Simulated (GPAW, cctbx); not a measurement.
# Cu under hydrostatic strain (PBE): the mean inner potential

Strain changes the phase that electron holography measures. Question: does V₀ of Cu scale with the atom density n, as it must for free atoms?

Cu (Fm-3m, 4 atoms in the cube) is run at 7 fixed lattice constants; settings at the smallest: PBE, 600 eV, 14×14×14 k-points, Fermi–Dirac width 0.1 eV. All densities: GPAW, PBE, all-electron density rebuilt from PAW, static atoms, no spin–orbit coupling; “free” means superposed spherical PBE atoms. V₀ of the crystal comes from an unrelaxed slab of 12 atoms, normal [001] (PBE, 500 eV, 5×5×1 k-points, Fermi–Dirac width 0.1 eV).

| a (Å) | n (atoms per 100 Å³) | V₀ free (V) | V₀ crystal (V) |
| --- | --- | --- | --- |
| 3.4896 | 9.413 | 25.11 | 23.70 |
| 3.5914 | 8.635 | 23.04 | 21.62 |
| 3.6350 | 8.328 | 22.22 | 20.83 |
| 3.6823 | 8.011 | 21.38 | 20.02 |
| 3.7295 | 7.711 | 20.57 | 19.26 |
| 3.7804 | 7.404 | 19.75 | 18.48 |

**Problem.** Fit V₀ of the crystal against n and predict it at a = 3.5441 Å.

Take x = n − 8.4. Least squares by hand for V₀ = A + B·x, n = 6: Σx = -0.8980, Σy = 123.910, Σx² = 2.70464, Σxy = -11.875. B = (nΣxy − ΣxΣy)/(nΣx² − (Σx)²) = 2.595, A = (Σy − BΣx)/n = 21.040. Residuals: +0.03, -0.03, -0.02, -0.01, +0.01, +0.02 V.

At x = 0.585 the line gives 22.56 V.

The withheld run gives 22.52 V: the line misses by +0.03 V, on a range of 5.22 V across the series. Its full row: a (Å) 3.5441, n (atoms per 100 Å³) 8.985, V₀ free (V) 23.97, V₀ crystal (V) 22.52.

Free atoms give V₀ ∝ n exactly (2.668 V per unit of n). The crystal follows n^1.03, close to proportion. Bonding and surfaces lower V₀ by 6 % at the largest cell and 6 % at the smallest. The slab's surface dipoles are part of these values.

Measured cost of this study's runs, whether or not they are used above (Cu), on shared hosts:

| program | run | level | atoms | k-mesh | cutoff | hardware | runs | wall time |
| --- | --- | --- | --- | --- | --- | --- | --- | --- |
| GPAW | SCF and density | PBE | 1 | 14×14×14 | 600 eV | 4 MPI ranks of Arm Neoverse V2 | 5 | 4.9 to 5.4 s each |
| cctbx | structure factors | – | – | – | – | 1 thread of Arm Neoverse V2 | 6 | 0.22 to 0.27 s each |
| GPAW | slab of the crystal | PBE | – | 5×5×1 | 500 eV | 4 MPI ranks of Arm Neoverse V2 | 6 | 45 to 55 s each |
| GPAW | SCF and density | PBE | 1 | 14×14×14 | 600 eV | 4 MPI ranks of AMD EPYC 9R14 (Zen 4) | 1 | 6.7 s |
| cctbx | structure factors | – | – | – | – | 1 thread of AMD EPYC 9R14 (Zen 4) | 1 | 0.3 s |
| GPAW | slab of the crystal | PBE | – | 5×5×1 | 500 eV | 4 MPI ranks of AMD EPYC 9R14 (Zen 4) | 1 | 41 s |
| GPAW | SCF and density | PBE | 1 | 13×13×13 | 600 eV | 4 MPI ranks of Arm Neoverse V2 | 1 | 5 s |

Each time is that of one step. Some steps read the files of earlier runs, which need not all be listed here.
